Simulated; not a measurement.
# Al(111) with 4 layers of random Al-Mo, 2x2: scattering by chemical disorder

Aim: the residual resistivity of a random alloy, from Al(111) with 4 layers of random Al-Mo, 2x2 and longer regions.

Main program and level: unnamed code; plane-wave DFT, PBE, PAW files; ballistic transport by layer matching (Landauer), zero bias; PAW set soft_1.

## (1) Set-up

The cell holds 40 atoms: 32 Al and 8 Mo. Its edges and angles: a = 5.725 Å, b = 5.725 Å, c = 23.429 Å, α = 93.5°, β = 86.5°, γ = 120.0°. It derives from Al. Regions: lead, 24 atoms (24 Al); scattering region, 16 atoms (8 Mo and 8 Al). The structure is stacked along c, and the current runs across the ab planes.

## (2) With 4 alloy layers

In 4 layers a share of 0.5 of the sites is given to Mo at random. The layers about the cell's end stay perfect and serve as the lead. Disorder leaves little or no symmetry, which makes such runs dear. Energies from -0.05 to 0.05 eV in steps of 0.05 eV are too few for the program's thermal sum, so it prints no conductance; for a metal the transmission near the Fermi level serves, at a fraction of the cost.

input.yaml

```yaml
crystal:
  lattice:
    - [5.7246940741, 0.0, 0.0]
    - [-2.862347037, 4.957730497, 0.0]
    - [1.4311735185, -0.8262884162, 23.3709656917]
  atoms:
    - { symbol: Al, position: [0.9916666667, 0.0083333333, 0.05] }
    - { symbol: Al, position: [0.9916666667, 0.5083333333, 0.05] }
    - { symbol: Al, position: [0.4916666667, 0.0083333333, 0.05] }
    - { symbol: Al, position: [0.4916666667, 0.5083333333, 0.05] }
    - { symbol: Al, position: [0.1416666667, 0.3583333333, 0.15] }
    - { symbol: Al, position: [0.1416666667, 0.8583333333, 0.15] }
    - { symbol: Al, position: [0.6416666667, 0.3583333333, 0.15] }
    - { symbol: Al, position: [0.6416666667, 0.8583333333, 0.15] }
    - { symbol: Al, position: [0.2916666667, 0.2083333333, 0.25] }
    - { symbol: Al, position: [0.2916666667, 0.7083333333, 0.25] }
    - { symbol: Al, position: [0.7916666667, 0.2083333333, 0.25] }
    - { symbol: Al, position: [0.7916666667, 0.7083333333, 0.25] }
    - { symbol: Mo, position: [0.9416666667, 0.0583333333, 0.35] }
    - { symbol: Al, position: [0.9416666667, 0.5583333333, 0.35] }
    - { symbol: Al, position: [0.4416666667, 0.0583333333, 0.35] }
    - { symbol: Al, position: [0.4416666667, 0.5583333333, 0.35] }
    - { symbol: Mo, position: [0.0916666667, 0.4083333333, 0.45] }
    - { symbol: Al, position: [0.0916666667, 0.9083333333, 0.45] }
    - { symbol: Mo, position: [0.5916666667, 0.4083333333, 0.45] }
    - { symbol: Mo, position: [0.5916666667, 0.9083333333, 0.45] }
    - { symbol: Mo, position: [0.2416666667, 0.2583333333, 0.55] }
    - { symbol: Al, position: [0.2416666667, 0.7583333333, 0.55] }
    - { symbol: Al, position: [0.7416666667, 0.2583333333, 0.55] }
    - { symbol: Al, position: [0.7416666667, 0.7583333333, 0.55] }
    - { symbol: Mo, position: [0.8916666667, 0.1083333333, 0.65] }
    - { symbol: Mo, position: [0.8916666667, 0.6083333333, 0.65] }
    - { symbol: Al, position: [0.3916666667, 0.1083333333, 0.65] }
    - { symbol: Mo, position: [0.3916666667, 0.6083333333, 0.65] }
    - { symbol: Al, position: [0.0416666667, 0.4583333333, 0.75] }
    - { symbol: Al, position: [0.0416666667, 0.9583333333, 0.75] }
    - { symbol: Al, position: [0.5416666667, 0.4583333333, 0.75] }
    - { symbol: Al, position: [0.5416666667, 0.9583333333, 0.75] }
    - { symbol: Al, position: [0.1916666667, 0.3083333333, 0.85] }
    - { symbol: Al, position: [0.1916666667, 0.8083333333, 0.85] }
    - { symbol: Al, position: [0.6916666667, 0.3083333333, 0.85] }
    - { symbol: Al, position: [0.6916666667, 0.8083333333, 0.85] }
    - { symbol: Al, position: [0.8416666667, 0.1583333333, 0.95] }
    - { symbol: Al, position: [0.8416666667, 0.6583333333, 0.95] }
    - { symbol: Al, position: [0.3416666667, 0.1583333333, 0.95] }
    - { symbol: Al, position: [0.3416666667, 0.6583333333, 0.95] }
kpoints:
  mp_grid: { grid: [5, 5, 1] }
hamiltonian:
  xc: pbe
  pseudopotentials: { kind: paw, paw: { folder: soft_1 } }
scf:
  occupations: { method: fermi_dirac, width: 0.1 }
output:
  transmission:
    leads: [[0, 4]]
    kmesh: [10, 10]
    e_range: [-0.05, 0.05]
    de: 0.05
  write_potential: true
  write_density: true
  volumetric_format: npy
```

Run with:

```console
$ dft run input.yaml --threads 4 --pin off --max-ram 15360MiB --backend cpu --events-out ev --progress --plain --runs-dir out
```

The runs that follow: with 8 alloy layers; with 12 alloy layers; resistance against length.

Q: Predict the resistivity from the slope.

The slope gives 124 µΩ cm. The points scatter by 0.11 fΩ m² about the line, with one random draw a length in a 2x2 cell, so the slope is a rough value. Read with a model of isotropic scattering on a spherical Fermi surface and the lead's 1.5×10¹⁵ S/m², this slope means a mean free path near 4.1 Å (a rough figure, since the alloy's own channel count differs); over these lengths the model's slope is within 3 % of its bulk resistivity, though a free path of a few ångströms strains the picture.

- resistivity from the slope: 124 µΩ cm

The atoms sit on the host's lattice, so scattering by size misfit is left out. With 50 % of Mo, whose own structure is another, this is a hypothetical phase. A lead's potential steps by up to 37 meV from period to period, which the log calls too much, so longer leads could move the result.

Measured cost of this study's runs, whether or not they are used above (SCF and transmission, PBE, k-mesh 5×5×1, cutoff 420 eV), all on 4 threads of Arm Neoverse V1, shared host:

| formula | atoms | wall time |
| --- | --- | --- |
| Al4Mo | 40 | 6.2 min |
| Al5Mo2 | 56 | 10 min |
| Al2Mo | 72 | 15 min |

[Logs are printed without paths, hosts, clocks, repeated set-up lines and the standing remarks that a program may print on its own settings, such as how far it seeks lower states.]

[Hosts, paths, dates, database ids (printed as entryN), source tags and the programs' standing remarks are cut or masked in the printed files.]
